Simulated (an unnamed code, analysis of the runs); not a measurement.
# Scatterers in a linear Hf chain, part 5 of 6

Which defect blocks the current most, and in which spin?

unnamed code; DFT PBE, plane waves, PAW; relaxation of a chain's period (the session's first sound run).

So far, conductance of the junction (G₀): step 5 (transmission between the leads, 12 atoms, defect one Hf replaced by Sn) 2.69; step 8 (transmission between the leads, 16 atoms, defect CCCC set into the chain) 0.0839.

## 9. Landauer integrals, 16 atoms

This step: Landauer integrals over the computed T(E), interpolated linearly between its energies (analysis of the runs above).

This step gave:

```yaml
conductance_at_300_k_interpolated_from_t_e: 0.08419 G₀
thermopower_at_300_k: -12.73 μV/K
lorenz_number_over_l0: 1.103
spin_polarisation_of_the_transmission: -44.18 %
```

T(E) held rigid; rough near sharp steps of T(E). The conductance at 300 K by shift of the leads' level:

shift of the leads' level (eV), log10 conductance at 300 K (G₀) and a bar from the least value:
```
    -1.55       -2.1 
    -1.40       -1.0 ###############
    -1.25       -0.5 #####################
    -1.15       -0.1 ##########################
    -1.00        0.2 ##############################
    -0.85        0.2 ##############################
    -0.70        0.1 #############################
    -0.60        0.0 ############################
    -0.45       -0.3 ########################
    -0.30       -0.7 ###################
    -0.15       -1.0 ##############
    -0.05       -1.1 #############
     0.10       -0.9 ###############
     0.25       -0.7 ###################
     0.40       -0.6 ####################
     0.50       -0.6 ####################
     0.65       -0.4 #######################
     0.80       -0.2 ########################
     0.95       -0.3 ########################
     1.05       -0.2 #########################
     1.20       -0.4 ######################
     1.35       -1.9 ##
```

T(E) held rigid; rough near sharp steps of T(E). The thermopower at 300 K by shift of the leads' level:

shift of the leads' level (eV), thermopower at 300 K (μV/K) and a bar from the least value:
```
    -1.55       -240 
    -1.40        -58 ##########
    -1.25        -55 ##########
    -1.15        -59 ##########
    -1.00        -13 ############
    -0.85          9 #############
    -0.70          8 #############
    -0.60         23 ##############
    -0.45         39 ###############
    -0.30         51 ################
    -0.15         25 ##############
    -0.05         -1 #############
     0.10        -28 ###########
     0.25        -23 ############
     0.40         -1 #############
     0.50         -6 #############
     0.65        -32 ###########
     0.80          9 #############
     0.95        -10 ############
     1.05          0 #############
     1.20         56 ################
     1.35        318 ##############################
```

The two levels move by half the bias each and T(E) is held rigid. The current from the zero-bias T(E) by bias:

| bias (V) | current from the zero-bias T(E) (μA) |
| --- | --- |
| 0.000 | 0 |
| 0.100 | 0.661 |
| 0.200 | 1.37 |
| 0.300 | 2.19 |
| 0.400 | 3.18 |
| 0.500 | 4.41 |
| 0.600 | 5.94 |
| 0.700 | 7.86 |
| 0.800 | 10.2 |
| 0.900 | 13.1 |
| 1.000 | 16.5 |
| 1.100 | 20.6 |
| 1.200 | 25.6 |
| 1.300 | 31.4 |
| 1.400 | 38.1 |
| 1.500 | 45.3 |
| 1.600 | 52.9 |
| 1.700 | 60.7 |
| 1.800 | 68.6 |
| 1.900 | 76.6 |
| 2.000 | 84.6 |

The thermopower is -12.7 μV/K. The Lorenz ratio is 1.10, where the Wiedemann-Franz law gives 1. Moving the level by up to 0.1 eV either way gives -28 to 11 μV/K.

## 10. Relaxation of the scattering region, 12 atoms, defect two Hf replaced by S, 3 periods apart

This step: DFT PBE, plane waves, PAW; relaxation of a junction in a chain, ends held (unnamed code).

System of this step: linear Hf chain, two Hf replaced by S, 3 periods apart. The cell holds 12 atoms: 10 Hf and 2 S. Its edges and angles: a = 7.500 Å, b = 7.500 Å, c = 28.683 Å, α = 90.0°, β = 90.0°, γ = 90.0°. Regions: held atoms, 8 atoms (7 Hf and 1 S); free atoms, 4 atoms (3 Hf and 1 S). Vacuum lies along a and b. The structure's axis is c.

4 atoms at the defect are free to relax, while 8 are held, a defect atom among them, so that the ends still repeat as a lead.

The input, input.yaml:

```yaml
crystal:
  lattice:
    - [7.5, 0.0, 0.0]
    - [0.0, 7.5, 0.0]
    - [0.0, 0.0, 28.6829102285]
  atoms:
    - { symbol: Hf, position: [0.5, 0.5, 0.0], spin: 0.06 }
    - { symbol: Hf, position: [0.5, 0.5, 0.090654766], spin: 0.06 }
    - { symbol: Hf, position: [0.5, 0.5, 0.181309532], spin: 0.06 }
    - { symbol: Hf, position: [0.5, 0.5, 0.271964298], spin: 0.06 }
    - { symbol: Hf, position: [0.5, 0.5, 0.362619065], spin: 0.06 }
    - { symbol: S, position: [0.5, 0.5, 0.431309532] }
    - { symbol: Hf, position: [0.5, 0.5, 0.5], spin: 0.06 }
    - { symbol: Hf, position: [0.5, 0.5, 0.590654766], spin: 0.06 }
    - { symbol: S, position: [0.5, 0.5, 0.659345234] }
    - { symbol: Hf, position: [0.5, 0.5, 0.728035702], spin: 0.06 }
    - { symbol: Hf, position: [0.5, 0.5, 0.818690468], spin: 0.06 }
    - { symbol: Hf, position: [0.5, 0.5, 0.909345234], spin: 0.06 }
magnetization:
  spin_polarized: true
kpoints:
  mp_grid: { grid: [1, 1, 3] }
scf:
  occupations: { method: fermi_dirac, width: 0.05 }
hamiltonian:
  xc: pbe
relax:
  constraints: [{ sites: [0, 1, 2, 3, 8, 9, 10, 11] }]
  f_tol: 0.03
  max_steps: 40
```

Started as:

```
> dft run input.yaml --threads 4 --pin off --max-ram 8192MiB --backend cpu --events-out ev --progress --plain --runs-dir out
```

Numbers of over 12 decimals in the logs are rounded to 6 here.

Log:

```text
Warning: crystal.symmetry: narrowed to the stabiliser of the relax constraints — unitary ops 16 → 8; lowered at sites 4, 5, 8, 9 (the operations that carried what is held of a site onto what its image site leaves free; the constrained walk keeps no symmetry that its constraints do not admit)
[...]
Crystal: 12 atoms, lattice volume = 1613.414 Å³
Basis set: ecut = 420 eV, 31551 PW (Γ), exchange–correlation on 108×108×384 points (8 copies of the dense FFT grid, shifted against one another)
Bands: 164, of which v1, the nominal top of the filled ones, is band 136 counted from 1 (135 counted from 0)
Symmetry: 8 space group operations
k-points: 2 of 3 (time reversal used)
[...]
Starting moments: Σ|m| = 0.6 μB on 10 of 12 sites
[...]
SCF iter   1: F=—  HF=-158972.933331 eV  |F-HF|=—  |Δ(HF+E_count)|=         —  Δρ=1.64e-2 (↑1.64e-2 ↓1.63e-2)  dr2=3.06e1  dr2_m=1.39e-3  M=0.389 μB ∫|m|=0.390 μB  β_m=0.30  ethr=3.10e-3  ⟨swp⟩=6.5  Hψ=2630  notcnv=0
[...]
SCF iter  26: F=-158973.399424 eV  HF=-158973.399424 eV  |F-HF|=6.33e-7  |Δ(HF+E_count)|=   7.72e-7  Δρ=2.11e-6 (↑2.11e-6 ↓1.86e-6)  dr2=6.69e-7  dr2_m=3.50e-8  M=3.135 μB ∫|m|=3.417 μB  ethr=1.61e-10  ⟨swp⟩=4.0  Hψ=1709  notcnv=0
SCF 1 converged in 26 iterations: F = -158973.399424 eV  dr2 = 6.69e-7
[...]
relax step   1: F+E_penalty+E_count = -158973.39942379 eV  Δ(F+E_penalty+E_count) = +0.000e0 eV  max|allowed force component| = 1.127e1 eV/Å  Δτ_max = 0.0000 Å  (26 SCF iters, dr2 threshold 2.25e-5 eV, accepted)
[...]
SCF iter  13: F=-158977.309959 eV  HF=-158977.309968 eV  |F-HF|=9.07e-6  |Δ(HF+E_count)|=   2.45e-6  Δρ=9.13e-6 (↑9.13e-6 ↓4.18e-6)  dr2=1.09e-5  dr2_m=5.40e-7  M=3.926 μB ∫|m|=4.633 μB  ethr=5.99e-9  ⟨swp⟩=2.5  Hψ=1750  notcnv=0
SCF 2 converged in 13 iterations: F = -158977.309959 eV  dr2 = 1.09e-5
[...]
relax step   2: F+E_penalty+E_count = -158977.30995907 eV  Δ(F+E_penalty+E_count) = -3.911e0 eV  max|allowed force component| = 3.022e0 eV/Å  Δτ_max = 0.1927 Å  (13 SCF iters, dr2 threshold 1.00e-4 eV, accepted)
[...]
SCF iter  11: F=-158977.587321 eV  HF=-158977.587329 eV  |F-HF|=8.07e-6  |Δ(HF+E_count)|=   6.15e-6  Δρ=7.05e-6 (↑7.05e-6 ↓3.90e-6)  dr2=9.05e-6  dr2_m=2.56e-7  M=3.936 μB ∫|m|=4.785 μB  ethr=2.87e-9  ⟨swp⟩=2.0  Hψ=1919  notcnv=0
SCF 3 converged in 11 iterations: F = -158977.587321 eV  dr2 = 9.05e-6
relax step   3: F+E_penalty+E_count = -158977.58732060 eV  Δ(F+E_penalty+E_count) = -2.774e-1 eV  max|allowed force component| = 1.976e-1 eV/Å  Δτ_max = 0.1589 Å  (11 SCF iters, dr2 threshold 1.00e-4 eV, accepted)
[...]
relax step   4: F+E_penalty+E_count = -158977.58822428 eV  Δ(F+E_penalty+E_count) = -9.037e-4 eV  max|allowed force component| = 5.393e-2 eV/Å  Δτ_max = 0.0076 Å  (8 SCF iters, dr2 threshold 2.44e-6 eV, accepted)
SCF iter   1: F=—  HF=-158977.588916 eV  |F-HF|=—  |Δ(HF+E_count)|=         —  Δρ=4.52e-5 (↑4.52e-5 ↓3.94e-5)  dr2=1.62e-4  dr2_m=1.27e-6  M=3.937 μB ∫|m|=4.789 μB  β_m=0.65  ethr=6.85e-7  ⟨swp⟩=2.2  Hψ=1289  notcnv=0  defer=5
[...]
SCF iter  10: F=-158977.588293 eV  HF=-158977.588293 eV  |F-HF|=1.63e-9  |Δ(HF+E_count)|=  5.82e-11  Δρ=1.43e-7 (↑1.43e-7 ↓9.35e-8)  dr2=1.93e-9  dr2_m=8.13e-11  M=3.937 μB ∫|m|=4.788 μB  ethr=1.04e-11  ⟨swp⟩=2.0  Hψ=1963  notcnv=0
SCF 5 converged in 10 iterations: F = -158977.588293 eV  dr2 = 1.93e-9
relax step   5: F+E_penalty+E_count = -158977.58829331 eV  Δ(F+E_penalty+E_count) = -6.903e-5 eV  max|allowed force component| = 1.319e-3 eV/Å  Δτ_max = 0.0021 Å  (10 SCF iters, accepted)
SCF converged after 10 iterations
Magnetization: 3.9369 μB (137.9685 up, 134.0315 down)
Absolute magnetization: 4.8147 μB (∫|ρ↑−ρ↓|, with the PAW one-centre terms)
[...]
Per-site moments (μB) at R_I (Å): [(0.135091, 1.072600), (0.070851, 1.072600), (0.408952, 1.072600), (0.089599, 0.930223), (0.110286, 0.910716), (0.00662743, 0.910716), (0.051303, 0.910546), (0.039200, 0.910546), (0.012285, 0.812725), (0.082596, 0.812725), (0.120168, 1.072600), (0.153650, 1.072600)]
Free energy (F): -158977.588293 eV
[...]
Internal energy: -158977.436155 eV  (E = F + TS)
E sigma→0 (E₀):  -158977.512224 eV
Entropy (-TS):   -0.152139 eV (-12.678 meV/atom)
Fermi energy:    0.145422 eV
[...]
--- Forces (eV/Å), atoms counted from 1 ---
  atom   1  Hf     0.00000000     0.00000000    -0.66166177
  atom   2  Hf     0.00000000     0.00000000     0.89564549
  atom   3  Hf     0.00000000     0.00000000    -1.50768132
  atom   4  Hf     0.00000000     0.00000000    -1.97473108
  atom   5  Hf     0.00000000     0.00000000    -0.00062204
  atom   6  S      0.00000000     0.00000000    -0.00042734
  atom   7  Hf     0.00000000     0.00000000     0.00038698
  atom   8  Hf    -0.00000000     0.00000000    -0.00131872
  atom   9  S      0.00000000     0.00000000    -7.76498168
  atom  10  Hf    -0.00000000     0.00000000    10.61745598
  atom  11  Hf    -0.00000000     0.00000000    -0.06126038
  atom  12  Hf    -0.00000000     0.00000000     0.45920442
  max |Σ_I F_I| component: 8.55e-6 eV/Å
--- Relaxed structure (5 steps of the walk, 5 accepted, 0 SCFs on fresh bases) ---
  F+E_penalty+E_count = -158977.58829331 eV   max|allowed force component| = 1.319e-3 eV/Å
  atoms:
    - { symbol: Hf, position: [0.5, 0.5, 8.333333791539961e-11] }
    - { symbol: Hf, position: [0.5, 0.5, 0.090655] }
    - { symbol: Hf, position: [0.5, 0.5, 0.181310] }
    - { symbol: Hf, position: [0.5, 0.5, 0.271964] }
    - { symbol: Hf, position: [0.5, 0.5, 0.350586] }
    - { symbol: S, position: [0.5, 0.5, 0.427558] }
    - { symbol: Hf, position: [0.5, 0.5, 0.504705] }
    - { symbol: Hf, position: [0.5, 0.5, 0.581664] }
    - { symbol: S, position: [0.5, 0.5, 0.659345] }
    - { symbol: Hf, position: [0.5, 0.5, 0.728036] }
    - { symbol: Hf, position: [0.5, 0.5, 0.818690] }
    - { symbol: Hf, position: [0.5, 0.5, 0.909345] }
```

Run time: 4.5 min. Hardware: 4 threads of Arm Neoverse V2, shared host; peak memory 4 GiB.

Step by step:

| step | energy less that of the first step (eV) | largest force component (eV/Å) |
| --- | --- | --- |
| 1 | 0.0000 | 11.2671 |
| 2 | -3.9105 | 3.0218 |
| 3 | -4.1879 | 0.1976 |
| 4 | -4.1888 | 0.0539 |
| 5 | -4.1889 | 0.0013 |

The atoms that moved most (Å):

| atom | dx | dy | dz | length |
| --- | --- | --- | --- | --- |
| Hf5 | 0.000 | 0.000 | -0.345 | 0.345 |
| Hf8 | 0.000 | 0.000 | -0.258 | 0.258 |
| Hf7 | 0.000 | 0.000 | 0.135 | 0.135 |
| S6 | 0.000 | 0.000 | -0.108 | 0.108 |

This step gave:

* energy at zero smearing: -158977.5122 eV
* total moment: 3.937 μB
* absolute moment: 4.815 μB

Site moment by atom:

| atom | site moment (μB) |
| --- | --- |
| Hf1 | 0.135 |
| Hf2 | 0.071 |
| Hf3 | 0.409 |
| Hf4 | 0.090 |
| Hf5 | 0.110 |
| S6 | 0.007 |
| Hf7 | 0.051 |
| Hf8 | 0.039 |
| S9 | 0.012 |
| Hf10 | 0.083 |
| Hf11 | 0.120 |
| Hf12 | 0.154 |

The largest force component on a free atom ends at 0.001 eV/Å, under the limit of 0.03. The first S ends nearest to Hf at 2.21 Å and Hf at 2.21 Å.

## 11. The open system, 12 atoms, defect two Hf replaced by S, 3 periods apart

This step: DFT PBE, plane waves, PAW; transmission of a junction in a chain (unnamed code).

The transmission is computed for this geometry in the same way.

The input, input.yaml:

```yaml
crystal:
  lattice:
    - [7.5, 0.0, 0.0]
    - [0.0, 7.5, 0.0]
    - [0.0, 0.0, 28.6829102285]
  atoms:
    - { symbol: Hf, position: [0.5, 0.5, 1.0e-10], spin: 0.06 }
    - { symbol: Hf, position: [0.5, 0.5, 0.0906547661], spin: 0.06 }
    - { symbol: Hf, position: [0.5, 0.5, 0.1813095321], spin: 0.06 }
    - { symbol: Hf, position: [0.5, 0.5, 0.2719642981], spin: 0.06 }
    - { symbol: Hf, position: [0.5, 0.5, 0.350585569], spin: 0.11 }
    - { symbol: S, position: [0.5, 0.5, 0.4275580851] }
    - { symbol: Hf, position: [0.5, 0.5, 0.5047054548], spin: 0.05 }
    - { symbol: Hf, position: [0.5, 0.5, 0.5816636263] }
    - { symbol: S, position: [0.5, 0.5, 0.6593452341] }
    - { symbol: Hf, position: [0.5, 0.5, 0.7280357016], spin: 0.06 }
    - { symbol: Hf, position: [0.5, 0.5, 0.8186904681], spin: 0.06 }
    - { symbol: Hf, position: [0.5, 0.5, 0.9093452341], spin: 0.06 }
magnetization:
  spin_polarized: true
kpoints:
  mp_grid: { grid: [1, 1, 5] }
scf:
  occupations: { method: fermi_dirac, width: 0.05 }
hamiltonian:
  xc: pbe
output:
  transmission:
    e_range: [-2, 2]
    de: 0.035
    kmesh: [1, 1]
    reduced_basis: true
    leads: [[11, 0]]
  dos: { projected: true, e_range: [-4, 3] }
  write_potential: true
  write_density: true
  volumetric_format: npy
```

Log:

```text
[...]
Crystal: 12 atoms, lattice volume = 1613.414 Å³
Basis set: ecut = 420 eV, 31551 PW (Γ)
Bands: 164, of which v1, the nominal top of the filled ones, is band 136 counted from 1 (135 counted from 0)
Symmetry: 8 space group operations
[...]
k-points: 3 of 5 (time reversal used)
[...]
Starting moments: Σ|m| = 0.58 μB on 9 of 12 sites
[...]
SCF iter   1: F=—  HF=-158978.065361 eV  |F-HF|=—  |Δ(HF+E_count)|=         —  Δρ=1.63e-2 (↑1.63e-2 ↓1.62e-2)  dr2=3.42e1  dr2_m=2.08e-3  M=0.340 μB ∫|m|=0.343 μB  β_m=0.30  ethr=3.10e-3  ⟨swp⟩=6.0  Hψ=3842  notcnv=0
[...]
SCF iter  23: F=-158977.589409 eV  HF=-158977.589409 eV  |F-HF|=2.91e-10  |Δ(HF+E_count)|=   2.56e-9  Δρ=2.02e-7 (↑2.02e-7 ↓1.88e-7)  dr2=1.47e-9  dr2_m=4.54e-10  M=3.937 μB ∫|m|=4.786 μB  ethr=7.31e-12  ⟨swp⟩=3.0  Hψ=2335  notcnv=0
SCF 1 converged in 23 iterations: F = -158977.589409 eV  dr2 = 1.47e-9
[...]
transmission: 74 of 444 steps passed
transmission: 111 of 444 steps passed
[...]
transmission: 444 of 444 steps passed
[...]
SCF converged after 23 iterations
Magnetization: 3.9374 μB (137.9687 up, 134.0313 down)
Absolute magnetization: 4.8122 μB (∫|ρ↑−ρ↓|, with the PAW one-centre terms)
[...]
Per-site moments (μB) at R_I (Å): [(0.134958, 1.072600), (0.070975, 1.072600), (0.408819, 1.072600), (0.089512, 0.930223), (0.110171, 0.910716), (0.00659417, 0.910716), (0.051319, 0.910546), (0.039198, 0.910546), (0.012245, 0.812725), (0.082432, 0.812725), (0.120334, 1.072600), (0.153841, 1.072600)]
Free energy (F): -158977.589409 eV
[...]
Internal energy: -158977.437454 eV  (E = F + TS)
E sigma→0 (E₀):  -158977.513431 eV
Entropy (-TS):   -0.151955 eV (-12.663 meV/atom)
Fermi energy:    0.145455 eV
[...]
--- Band table (eV; the first three rows and the last of 6) ---
  k-point 0 ↑: bands = [... 132 lower, -0.3459, -0.3459, -0.0993, -0.0993, 0.0370, 0.1307, 0.1788, 0.2059, ... 24 higher]
  k-point 1 ↑: bands = [... 132 lower, -0.4227, -0.4221, -0.0425, -0.0425, 0.0373, 0.1387, 0.1719, 0.2140, ... 24 higher]
  k-point 2 ↑: bands = [... 132 lower, -0.5506, -0.4835, 0.0248, 0.0248, 0.0379, 0.1503, 0.1643, 0.2237, ... 24 higher]
  k-point 2 ↓: bands = [... 132 lower, -0.3659, -0.2778, 0.3846, 0.4046, 0.4186, 0.4289, 0.4482, 0.4864, ... 24 higher]
--- Transmission ---
  basis      : 497 plane waves across, 37 finite elements along
  points     : 1, standing for a mesh of 1 x 1
[...]
filled         : 48.3 meV over the level at which it is neutral
    channels       : 5.000000e0 up, 4.000000e0 down
[...]
junction   : crystal 0 to crystal 0, 0.60 to 26.68 Å
    transmission   : 1.899015e-1 up, 2.015441e-1 down
[...]
conductance    : 2.9911e13 S/m² at 300 K (2.9998e13 on every other energy)
[...]
resistance     : 3.1855e-2 Ω µm² beyond half of each lead's own
```

Elapsed: 3.5 min, on 4 threads; peak memory 5.3 GiB.

This step gave:

| Quantity | Value |
| --- | --- |
| energy at zero smearing | -158977.5134 eV |
| absolute moment | 4.812 μB |
| transmission at the energy nearest the Fermi level, spin up | 0.1899 |
| transmission at the energy nearest the Fermi level, spin down | 0.2015 |
| step of the lead's Hamiltonian | 204.6 meV |
| conductance of the junction | 0.2171 G₀ |

The transmission by energy, zero at the Fermi level:

| energy (eV) | spin up | spin down |
| --- | --- | --- |
| -2.00 | 0.0519 | 0.0181 |
| -1.90 | 0.119 | 0.0177 |
| -1.82 | 0.975 | 0.0219 |
| -1.79 | 0.167 | 0.0293 |
| -1.69 | 0.00459 | 0.172 |
| -1.58 | 0.162 | 1.0e-3 |
| -1.48 | 0.382 | 2.0e-4 |
| -1.37 | 0.336 | 4.6e-4 |
| -1.23 | 0.927 | 0.00194 |
| -1.12 | 1.89 | 0.00282 |
| -1.09 | 1.98 | 1.46 |
| -1.02 | 1.80 | 1.75 |
| -0.92 | 1.52 | 1.37 |
| -0.81 | 1.46 | 1.75 |
| -0.70 | 1.50 | 1.80 |
| -0.60 | 1.49 | 0.787 |
| -0.49 | 1.29 | 0.368 |
| -0.39 | 0.907 | 0.240 |
| -0.28 | 0.543 | 0.198 |
| -0.18 | 0.327 | 0.189 |
| -0.07 | 0.223 | 0.193 |
| -0.01 | 0.190 | 0.202 |
| 0.07 | 0.512 | 0.214 |
| 0.17 | 0.162 | 0.243 |
| 0.24 | 0.822 | 0.659 |
| 0.28 | 0.221 | 0.402 |
| 0.38 | 0.158 | 0.387 |
| 0.48 | 0.166 | 0.429 |
| 0.59 | 0.185 | 0.442 |
| 0.69 | 0.226 | 0.400 |
| 0.80 | 0.395 | 0.357 |
| 0.87 | 1.21 | 0.394 |
| 0.91 | 0.943 | 0.491 |
| 1.01 | 0.302 | 0.918 |
| 1.11 | 0.271 | 0.350 |
| 1.22 | 0.281 | 0.299 |
| 1.36 | 0.299 | 0.307 |
| 1.47 | 0.172 | 0.325 |
| 1.57 | 0.646 | 0.352 |
| 1.68 | 0.763 | 0.360 |
| 1.78 | 0.827 | 0.378 |
| 1.89 | 0.968 | 0.777 |
| 1.92 | 1.47 | 0.829 |
| 1.99 | 0.976 | 0.908 |

The open channels of the lead by energy, zero at the Fermi level:

| energy (eV) | spin up | spin down |
| --- | --- | --- |
| -2.00 | 1 | 1 |
| -1.90 | 1 | 1 |
| -1.79 | 1 | 1 |
| -1.69 | 3 | 1 |
| -1.58 | 3 | 1 |
| -1.48 | 3 | 1 |
| -1.37 | 3 | 1 |
| -1.23 | 3 | 1 |
| -1.12 | 4 | 1 |
| -1.02 | 4 | 3 |
| -0.92 | 4 | 3 |
| -0.81 | 4 | 4 |
| -0.70 | 4 | 4 |
| -0.60 | 4 | 4 |
| -0.49 | 4 | 4 |
| -0.39 | 4 | 4 |
| -0.28 | 4 | 4 |
| -0.18 | 5 | 4 |
| -0.07 | 5 | 4 |
| -0.01 | 5 | 4 |
| 0.07 | 6 | 4 |
| 0.17 | 6 | 4 |
| 0.28 | 6 | 5 |
| 0.38 | 6 | 6 |
| 0.48 | 6 | 6 |
| 0.59 | 6 | 6 |
| 0.69 | 6 | 6 |
| 0.80 | 6 | 6 |
| 0.91 | 6 | 6 |
| 1.01 | 4 | 6 |
| 1.11 | 4 | 6 |
| 1.22 | 4 | 6 |
| 1.36 | 4 | 6 |
| 1.47 | 4 | 4 |
| 1.57 | 3 | 4 |
| 1.68 | 3 | 4 |
| 1.78 | 3 | 3 |
| 1.89 | 3 | 3 |
| 1.99 | 3 | 3 |

Projected DOS an atom over height of the atomic layer and energy from the Fermi level. Layers: Hf Hf Hf Hf Hf S Hf Hf S Hf Hf Hf (hydrogen named only where alone); broadened by a Gaussian of 0.15 eV, since few k-points sample the long cell.

Ten even steps from '_' (0.01 states/eV) to '@' (6.11 states/eV), each cell a mean:
```
--==--::--________----::
======::--__::..__++==--
--====..--__----__**::==
++==++::++__....__**--++
##++**++**__++++__++****
++--++----__**++__--++==
::::--::..__....__..--::
::--::::..________..--::
::----::..__....__::--==
----::::..__..--__--::--
==--::--::__::::__::----
::::::==--__::::__..::::
......--::__----____..__
______..____::::____..__
______..____________..__
________________________
________________________
____..________________..
________________________
....______..____________
....____..@@..________..
________..##..__________
```
Columns: height of the atomic layer (Å) from 2.9e-9 to 26.1 (not evenly spaced); rows upwards: energy from the Fermi level (eV) from -3.98 to 1.47.

The conductance is 0.217 G₀, with 5 spin-up and 4 spin-down channels open in the lead. The lead's Hamiltonian steps by 204.6 meV, which the program calls too much for a lead. The largest term of the program's error estimate is 210 %.

[end of part 5 of 6]

[Logs are printed without paths, hosts, clocks, repeated set-up lines and the standing remarks that a program may print on its own settings, such as how far it seeks lower states.]

[Hosts, paths, dates, database ids (printed as entryN), source tags and the programs' standing remarks are cut or masked in the printed files.]
